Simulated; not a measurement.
# λ, α²F and ρ(T) of LaC2 (I4/mmm)

How good a conductor is LaC2 (I4/mmm) when only phonons scatter, and how much computing does the answer need?

Main program and level: unnamed code; DFT PBEsol, scalar-relativistic, plane waves, PAW; PAW set soft_1.

## 1. The starting structure

It takes space group I4/mmm (No. 139, tetragonal). Conventional cell: a = 3.934 Å, b = 3.934 Å, c = 6.572 Å, α = 90.00°, β = 90.00°, γ = 90.00°. La has 10 C at 2.65 to 2.85 Å nearest. Nearest to C lie 1 C at 1.27 Å and 5 La at 2.65 to 2.85 Å. Farther neighbours are not listed.

## 2. Rough relaxation

The start is far from rest, so a relaxation with loose thresholds does the first part.

File input.yaml:

```yaml
crystal:
  lattice:
    - [-1.967, 1.967, 3.286]
    - [1.967, -1.967, 3.286]
    - [1.967, 1.967, -3.286]
  atoms:
    - { symbol: La, position: [0.0, 0.0, 0.0] }
    - { symbol: C, position: [0.403, 0.403, 0.0] }
    - { symbol: C, position: [0.597, 0.597, 0.0] }
kpoints:
  mp_grid: { grid: [8, 8, 8] }
hamiltonian:
  xc: pbesol
  pseudopotentials: { kind: paw, paw: { folder: soft_1 }, xc_functional: pbe }
scf:
  occupations: { method: gaussian, width: 0.1 }
output:
  forces: true
  stress: true
  eigenvalues: true
relax:
  adjacent_minimum: "off"
  f_tol: 0.05
  max_steps: 80
  cell: { stress_tol: 0.5 }
```

Command:

```
dft run input.yaml --threads 16 --pin off --max-ram 92160MiB --backend cuda --events-out ev --progress --plain --runs-dir out --max-vram 78GiB
```

Numbers of over 12 decimals in the logs are rounded to 6 here.

What it wrote:

```text
The last accepted step is kept in <dir> (removed where the run ends without a failure and the disk answers)
Engine: dft, aarch64-unknown-linux-gnu
Pseudopotentials: kind: paw
Pseudopotential: La, paw, valence charge 11, recommended cutoff 420 eV (normal), soft_1/La.paw
Pseudopotential: C, paw, valence charge 4, recommended cutoff 420 eV (normal), soft_1/C.paw
Functional definition: PBEsol
  exchange = pbesol_x
  correlation = pbesol_c
[...]
Crystal: 3 atoms, lattice volume = 50.855 Å³
Basis set: ecut = 420 eV, 1007 PW (Γ), exchange–correlation on 60×60×60 points (8 copies of the dense FFT grid, shifted against one another)
Bands: 14, of which v1, the nominal top of the filled ones, is band 10 counted from 1 (9 counted from 0)
Symmetry: 16 space group operations
Space group: I4/mmm (ITA 139), of the structure as read, at distance tolerance 3.7e-5 Å
k-points: 59 of 512
Non-local potential: La, projectors of the file, l = 0: 3, l = 1: 2, l = 2: 2, l = 3: 3
Non-local potential: C, projectors of the file, l = 0: 2, l = 1: 2, l = 2: 1
PAW form: soft (Blöchl's): semilocal exchange-correlation on the pseudo side does not see the compensation charge
PAW frozen core: La, regenerated for the run's functional, and the local potential with it (the file was generated under x = pbe(κ = 0.804, μ = 0.219515), c = pbe(β = 0.066725))
PAW frozen core: C, regenerated for the run's functional, and the local potential with it (the file was generated under x = pbe(κ = 0.804, μ = 0.219515), c = pbe(β = 0.066725))
PAW one-centre angular grid: La, 590 points (default); XC on 64 Gauss nodes
PAW one-centre angular grid: C, 110 points (default); XC on 64 Gauss nodes
Initial density: superposition of atomic densities (chi_scale 0.1, normalization cell, long waves kept (reshape's long-wave potential 0.00 eV rms))
Initial wavefunctions: pseudopotential atomic-orbital guess
[...]
Functional: x = pbesol(κ = 0.804, μ = 0.123457), c = pbesol(β = 0.046)
SCF iter   1: F=—  HF=-6655.999168 eV  |F-HF|=—  |Δ(HF+E_count)|=         —  Δρ=7.12e-2  dr2=2.51e0  ethr=3.10e-3  ⟨swp⟩=4.0  Hψ=3752  notcnv=0
preconditioner: auto → Kerker (q_TF=auto, 2.315 Å⁻¹)  [metal: Δε(μ)=0.067 eV  Ē_g=11.802 eV  σ=0.100 eV  W_gap=0.37  n_scr=14 (ndim 8)  ℏωp=21.5 eV  f_vac=0.000  D(μ)=0.79/eV (n_scr^D=0)]
SCF iter   2: F=—  HF=-6655.391244 eV  |F-HF|=—  |Δ(HF+E_count)|=   6.08e-1  Δρ=3.57e-2  dr2=5.32e-1  ethr=3.10e-3  ⟨swp⟩=2.2  Hψ=1897  notcnv=0
[...]
SCF iter   7: F=-6655.218121 eV  HF=-6655.218121 eV  |F-HF|=7.61e-9  |Δ(HF+E_count)|=   2.73e-7  Δρ=1.13e-5  dr2=6.36e-8  ethr=5.26e-10  ⟨swp⟩=5.6  Hψ=5771  notcnv=0
SCF 1 converged in 7 iterations: F = -6655.218121 eV  dr2 = 6.36e-8
  greatest PAW one-centre occupation: 0.971 electrons in one spin orbital (limit 2), on the La atom at site 0 (counted from 0), in its partial waves of l = 0
relax step   1: F+E_penalty+E_count = -6655.21812066 eV  Δ(F+E_penalty+E_count) = +0.000e0 eV  max|allowed force component| = 1.264e0 eV/Å  Δτ_max = 0.0000 Å  P = -1.155 GPa  Ω = 50.855 Å³  (7 SCF iters, dr2 threshold 1.00e-7 eV, accepted)
[...]
Crystal: 3 atoms, lattice volume = 45.934 Å³
Basis set: ecut = 420 eV, 903 PW (Γ), exchange–correlation on 60×60×60 points (8 copies of the dense FFT grid, shifted against one another)
[...]
iter 1 solved again at ethr=1.51e-4 eV; its pass at ethr=3.10e-3 eV (dr2=2.88e-2 eV) is discarded
SCF iter   1: F=—  HF=-6655.160197 eV  |F-HF|=—  |Δ(HF+E_count)|=         —  Δρ=7.44e-3  dr2=2.87e-2  ethr=1.51e-4  ⟨swp⟩=2.0  Hψ=7709  notcnv=0
preconditioner: auto → Kerker (q_TF=auto, 2.355 Å⁻¹)  [metal: Δε(μ)=0.091 eV  Ē_g=11.584 eV  σ=0.100 eV  W_gap=0.42  n_scr=14 (ndim 8)  ℏωp=22.6 eV  f_vac=0.000  D(μ)=0.68/eV (n_scr^D=0)]
SCF iter   2: F=—  HF=-6655.153708 eV  |F-HF|=—  |Δ(HF+E_count)|=   6.49e-3  Δρ=3.74e-3  dr2=6.51e-3  ethr=1.51e-4  ⟨swp⟩=2.7  Hψ=1176  notcnv=0
[...]
SCF iter   6: F=-6655.152054 eV  HF=-6655.152054 eV  |F-HF|=4.30e-9  |Δ(HF+E_count)|=   1.69e-7  Δρ=5.88e-6  dr2=1.36e-8  ethr=1.58e-9  ⟨swp⟩=6.1  Hψ=5094  notcnv=0
SCF 2 converged in 6 iterations: F = -6655.152054 eV  dr2 = 1.36e-8
relax step   2: F+E_penalty+E_count = -6655.15205358 eV  Δ(F+E_penalty+E_count) = +6.607e-2 eV  max|allowed force component| = 8.443e-2 eV/Å  Δτ_max = 0.0262 Å  P = +9.283 GPa  Ω = 45.934 Å³  energy of the carried Pulay correction = +4.290e-3 eV  (6 SCF iters, dr2 threshold 3.00e-7 eV, rejected (line search))
[...]
Crystal: 3 atoms, lattice volume = 49.587 Å³
[...]
iter 1 solved again at ethr=1.92e-4 eV; its pass at ethr=3.10e-3 eV (dr2=3.66e-2 eV) is discarded
[...]
SCF iter   7: F=-6655.242895 eV  HF=-6655.242895 eV  |F-HF|=9.19e-11  |Δ(HF+E_count)|=   1.65e-8  Δρ=1.06e-6  dr2=5.33e-10  ethr=1.58e-11  ⟨swp⟩=7.2  Hψ=6054  notcnv=0
the search or the solves at the SCF's close seem to have found levels that the self-consistency loop had missed (the run counts 1). By its estimate they hold under 1e-12 electrons; where the run keeps them, the occupations were computed again with them
SCF 3 converged in 7 iterations: F = -6655.242895 eV  dr2 = 5.33e-10
relax step   3: F+E_penalty+E_count = -6655.24289450 eV  Δ(F+E_penalty+E_count) = -2.477e-2 eV  max|allowed force component| = 1.229e-1 eV/Å  Δτ_max = 0.0122 Å  P = -0.126 GPa  Ω = 49.587 Å³  energy of the carried Pulay correction = +1.065e-3 eV  (7 SCF iters, accepted)
[...]
relax step   4: F+E_penalty+E_count = -6655.24324091 eV  Δ(F+E_penalty+E_count) = -3.464e-4 eV  max|allowed force component| = 8.941e-3 eV/Å  Δτ_max = 0.0014 Å  P = +0.021 GPa  Ω = 49.454 Å³  energy of the carried Pulay correction = +1.179e-3 eV  (4 SCF iters, dr2 threshold 3.00e-7 eV, accepted)
[...]
iter 1 solved again at ethr=9.17e-8 eV; its pass at ethr=3.10e-3 eV (dr2=1.74e-5 eV) is discarded
SCF iter   1: F=—  HF=-6655.242244 eV  |F-HF|=—  |Δ(HF+E_count)|=         —  Δρ=5.78e-5  dr2=2.21e-7  ethr=9.17e-8  ⟨swp⟩=3.7  Hψ=6636  notcnv=0
[...]
SCF iter   2: F=—  HF=-6655.242218 eV  |F-HF|=—  |Δ(HF+E_count)|=   2.63e-5  Δρ=3.07e-5  dr2=6.41e-8  ethr=1.16e-9  ⟨swp⟩=2.2  Hψ=1104  notcnv=0
SCF iter   3: F=-6655.242218 eV  HF=-6655.242218 eV  |F-HF|=6.80e-10  |Δ(HF+E_count)|=   1.88e-7  Δρ=2.57e-6  dr2=2.65e-9  ethr=1.58e-11  ⟨swp⟩=4.2  Hψ=4300  notcnv=0
SCF 5 converged in 3 iterations: F = -6655.242218 eV  dr2 = 2.65e-9
relax step   5: F+E_penalty+E_count = -6655.24221808 eV  Δ(F+E_penalty+E_count) = +1.023e-3 eV  max|allowed force component| = 1.003e-2 eV/Å  Δτ_max = 0.0000 Å  P = -0.013 GPa  Ω = 49.454 Å³  stress off target by 2.11e-2 GPa  SCF on the basis re-selected at this cell (its energy is not comparable with the rows above)  (3 SCF iters)
basis re-selected at this cell: Δ(F+E_penalty+E_count) = +1.023e-3 eV, ΔP = -0.035 GPa vs the last step (what re-selecting the basis moved, of the pressure what is left beyond the Pulay correction that the steps carried, after the strain that the cell walked since its last selection, with what the two solves' SCF thresholds leave and, on support functions, any second-order correction that the steps lacked; it is no m [...]
SCF converged after 3 iterations
Free energy (F): -6655.242218 eV
Harris-Foulkes:  -6655.242218 eV  (|F-HF|=6.80e-10)
Internal energy: -6655.238135 eV  (E = F + TS)
E sigma→0 (E₀):  -6655.240177 eV
Entropy (-TS):   -0.004083 eV (-1.361 meV/atom)
Fermi energy:    10.556990 eV
--- Per-component energies (eV) ---
  E_band       = -23.173308
  E_kinetic    = 354.465141
  E_local      = -469.519196  (includes V_loc(G=0)·N_el)
  E_nonlocal   = 138.264468
  E_hartree    = 151.084034
  E_xc         = -234.015564
  E_vxc        = -258.530259  (∫ρ·V_xc dr)
  E_paw        = -5520.912403  (= ΣΔE_a)
  E_vpaw       = -90.020849  (= ΣTr[D̂ρ^β])
  E_aug_tail   = 0.000031  (compensation charges beyond the density's cutoff)
  E_ewald      = -1074.815883
  E_core_change = 0.211237  (= ΣΔE_core)
  E_smearing   = -0.004083  (= −TS)
  E_closure    = -0.000000  (closes the sum)
  Σ components = -6655.242218   (vs F -6655.242218, Δ=0.00e0)
--- Forces (eV/Å), atoms counted from 1 ---
  atom   1  La    -0.00000000    -0.00000000     0.00000000
  atom   2  C      0.00000000    -0.00000000    -0.01003362
  atom   3  C      0.00000000    -0.00000000     0.01003362
  max |Σ_I F_I| component: 4.86e-17 eV/Å
--- Stress (GPa, compression-positive) ---
       -0.009533       0.000000      -0.000000
        0.000000      -0.009533       0.000000
        0.000000       0.000000      -0.021106
  P = ⅓ Tr σ = -0.0134 GPa (-0.134 kbar)
--- Band table (eV; the first three rows and the last of 59) ---
  k-point 0: bands = [... 6 lower, 5.7447, 7.4366, 7.4366, 10.4617, 10.4617, 11.1260, 12.5825, 13.2490]
  k-point 1: bands = [... 6 lower, 5.7665, 6.7461, 7.3767, 9.9463, 11.1006, 11.6964, 12.8370, 13.1763]
  k-point 2: bands = [... 6 lower, 5.7033, 6.5831, 7.3799, 9.0906, 12.2853, 12.6012, 13.0063, 13.1132]
  k-point 58: bands = [... 6 lower, 7.2657, 7.2657, 7.9566, 9.8352, 13.0124, 13.0464, 13.0736, 13.0736]
--- Relaxed structure (4 steps of the walk, 3 accepted, 1 SCFs on fresh bases) ---
  F+E_penalty+E_count = -6655.24221808 eV   max|allowed force component| = 1.003e-2 eV/Å   (the final SCF, on the basis selected at the relaxed cell)
  cell:  # Å, volume = 49.4537 Å³
    - [-1.946142, 1.946142, 3.264298]
    - [1.946142, -1.946142, 3.264298]
    - [1.946142, 1.946142, -3.264298]
  atoms:
    - { symbol: La, position: [0, 0, 0] }
    - { symbol: C, position: [0.400932, 0.400932, 0] }
    - { symbol: C, position: [0.599068, 0.599068, 0] }
```

The job ended after 3.2 s (1 × NVIDIA GB200 with 16 threads of Arm Neoverse V2, shared host; peak memory 1.1 GiB).

The steps of the relaxation:

| step | energy less that of the first step (eV) | largest force component (eV/Å) | pressure (GPa) | volume (Å³) |
| --- | --- | --- | --- | --- |
| 1 | 0.0000 | 1.2641 | -1.16 | 50.86 |
| 2 | 0.0661 | 0.0844 | 9.28 | 45.93 |
| 3 | -0.0248 | 0.1229 | -0.13 | 49.59 |
| 4 | -0.0251 | 0.0089 | 0.02 | 49.45 |
| 5* | -0.0241 | 0.0100 | -0.01 | 49.45 |

Relaxation steps marked * repeat the geometry before them on a plane-wave basis chosen anew for their cell, so energy and pressure can jump there. Relaxation step 2 was tried and not accepted.

Forces are held to the 16 operations that the run works with; a distortion that breaks them can't arise in this run.

| conventional cell, symmetrised | before | after | change |
| --- | --- | --- | --- |
| a (Å) | 3.934 | 3.892 | -1.1 % |
| b (Å) | 3.934 | 3.892 | -1.1 % |
| c (Å) | 6.572 | 6.529 | -0.7 % |
| volume (Å³/atom) | 16.95 | 16.48 | -2.8 % |

The atoms that moved most (Å, as changes of fractional coordinates times the final cell):

| atom | dx | dy | dz | length |
| --- | --- | --- | --- | --- |
| C2 | 0.000 | 0.000 | -0.014 | 0.014 |
| C3 | 0.000 | 0.000 | 0.014 | 0.014 |

Final coordinates:

```cif
data_structure
_symmetry_space_group_name_H-M 'P 1'
_symmetry_Int_Tables_number 1
_cell_length_a 4.2697
_cell_length_b 4.2697
_cell_length_c 4.2697
_cell_angle_alpha 125.767
_cell_angle_beta 125.767
_cell_angle_gamma 80.271
_cell_volume 49.45
loop_
_atom_site_label
_atom_site_type_symbol
_atom_site_fract_x
_atom_site_fract_y
_atom_site_fract_z
_atom_site_occupancy
La1 La 0.00000 0.00000 0.00000 1
C2 C 0.40093 0.40093 0.00000 1
C3 C 0.59907 0.59907 0.00000 1
```

Numbers from this step:

```
pressure          : -0.01339 GPa
volume per atom   : 16.48 Å³/atom
metallic on mesh  : yes
gap on the k-mesh : 0 eV
```

The largest force is now 0.010 eV/Å and the largest stress component 0.021 GPa.

## 3. Relaxing cell and atoms

Lattice constant and positions set the bands and the force constants, so the cell is relaxed first.

input.yaml, the sections that differ from step 2:

```yaml
crystal:
  lattice:
    - [-1.9461424762, 1.9461424762, 3.264297552]
    - [1.9461424762, -1.9461424762, 3.264297552]
    - [1.9461424762, 1.9461424762, -3.264297552]
  atoms:
    - { symbol: La, position: [0.0, 0.0, 0.0] }
    - { symbol: C, position: [0.4009319873, 0.4009319873, 0.0] }
    - { symbol: C, position: [0.5990680127, 0.5990680127, 0.0] }
kpoints:
  mp_grid: { grid: [10, 10, 10] }
relax:
  adjacent_minimum: "off"
  f_tol: 0.005
  max_steps: 80
  cell: { stress_tol: 0.05 }
# hamiltonian, scf, output: as in step 2
```

What it wrote:

```text
[the first part of the log is left out]
  E_paw        = -5520.933057  (= ΣΔE_a)
  E_vpaw       = -90.044533  (= ΣTr[D̂ρ^β])
  E_aug_tail   = 0.000031  (compensation charges beyond the density's cutoff)
  E_ewald      = -1075.011888
  E_core_change = 0.211237  (= ΣΔE_core)
  E_smearing   = -0.006465  (= −TS)
  E_closure    = -0.000000  (closes the sum)
  Σ components = -6655.236668   (vs F -6655.236668, Δ=0.00e0)
--- Forces (eV/Å), atoms counted from 1 ---
  atom   1  La     0.00000000     0.00000000     0.00000000
[...]
0.000000       0.003716       0.000000
        0.000000       0.000000      -0.000431
  P = ⅓ Tr σ = 0.0023 GPa (0.023 kbar)
--- Band table (eV; the first three rows and the last of 102) ---
[...]
--- Relaxed structure (4 steps of the walk, 3 accepted, 1 SCFs on fresh bases) ---
[...]
cell:  # Å, volume = 49.4300 Å³
    - [-1.945109, 1.945109, 3.266199]
    - [1.945109, -1.945109, 3.266199]
    - [1.945109, 1.945109, -3.266199]
  atoms:
    - { symbol: La, position: [0, 0, 0] }
    - { symbol: C, position: [0.400966, 0.400966, 0] }
    - { symbol: C, position: [0.599034, 0.599034, 0] }
```

Wall time 3.7 s (1 × NVIDIA GB200 with 16 threads); peak memory 1.1 GiB; 13 s of CPU time.

Little changed from the start: no atom moved by 0.005 Å and no cell edge by 0.1 %.

Numbers from this step:

```yaml
pressure: 0.002334 GPa
```

The largest force is now 0.0018 eV/Å and the largest stress component 0.0037 GPa.

## 4. Relaxing tightly for phonons

Phonons are second derivatives about the minimum, so the remaining forces must be small: the thresholds are tightened.

input.yaml, the sections that differ from step 3:

```yaml
crystal:
  lattice:
    - [-1.9451085427, 1.9451085427, 3.2661985175]
    - [1.9451085427, -1.9451085427, 3.2661985175]
    - [1.9451085427, 1.9451085427, -3.2661985175]
  atoms:
    - { symbol: La, position: [0.0, 0.0, 0.0] }
    - { symbol: C, position: [0.4009655877, 0.4009655877, 0.0] }
    - { symbol: C, position: [0.5990344123, 0.5990344123, 0.0] }
kpoints:
  mp_grid: { grid: [9, 9, 9] }
scf:
  occupations: { method: methfessel_paxton, width: 0.2 }
relax:
  adjacent_minimum: "off"
  f_tol: 0.001
  max_steps: 60
  cell: { stress_tol: 0.01 }
# hamiltonian, output: as in step 3
```

What it wrote:

```text
[the first part of the log is left out]
  E_paw        = -5520.911743  (= ΣΔE_a)
  E_vpaw       = -90.018939  (= ΣTr[D̂ρ^β])
  E_aug_tail   = 0.000031  (compensation charges beyond the density's cutoff)
  E_ewald      = -1074.822776
  E_core_change = 0.211237  (= ΣΔE_core)
  E_smearing   = -0.001947  (= −TS)
  E_closure    = 0.000000  (closes the sum)
  Σ components = -6655.230490   (vs F -6655.230490, Δ=0.00e0)
--- Forces (eV/Å), atoms counted from 1 ---
  atom   1  La    -0.00000000    -0.00000000     0.00000000
[...]
0.000000       0.005239       0.000000
       -0.000000       0.000000      -0.007394
  P = ⅓ Tr σ = 0.0010 GPa (0.010 kbar)
--- Band table (eV; the first three rows and the last of 75) ---
[...]
--- Relaxed structure (5 steps of the walk, 4 accepted, 1 SCFs on fresh bases) ---
[...]
cell:  # Å, volume = 49.4508 Å³
    - [-1.945922, 1.945922, 3.264841]
    - [1.945922, -1.945922, 3.264841]
    - [1.945922, 1.945922, -3.264841]
  atoms:
    - { symbol: La, position: [0, 0, 0] }
    - { symbol: C, position: [0.400956, 0.400956, 0] }
    - { symbol: C, position: [0.599044, 0.599044, 0] }
```

Wall time 3.6 s (1 × NVIDIA GB200 with 16 threads); peak memory 1.1 GiB; 11 s of CPU time.

Little changed from the start: no atom moved by 0.005 Å and no cell edge by 0.1 %.

Numbers from this step:

```
pressure : 0.001028 GPa
```

The largest force is now 5.5e-5 eV/Å and the largest stress component 0.0074 GPa, small enough for phonons.

(Part 1 of 3 ends here.)

[Logs are printed without paths, hosts, clocks, repeated set-up lines and the standing remarks that a program may print on its own settings, such as how far it seeks lower states.]

[Hosts, paths, dates, database ids (printed as entryN), source tags and the programs' standing remarks are cut or masked in the printed files.]
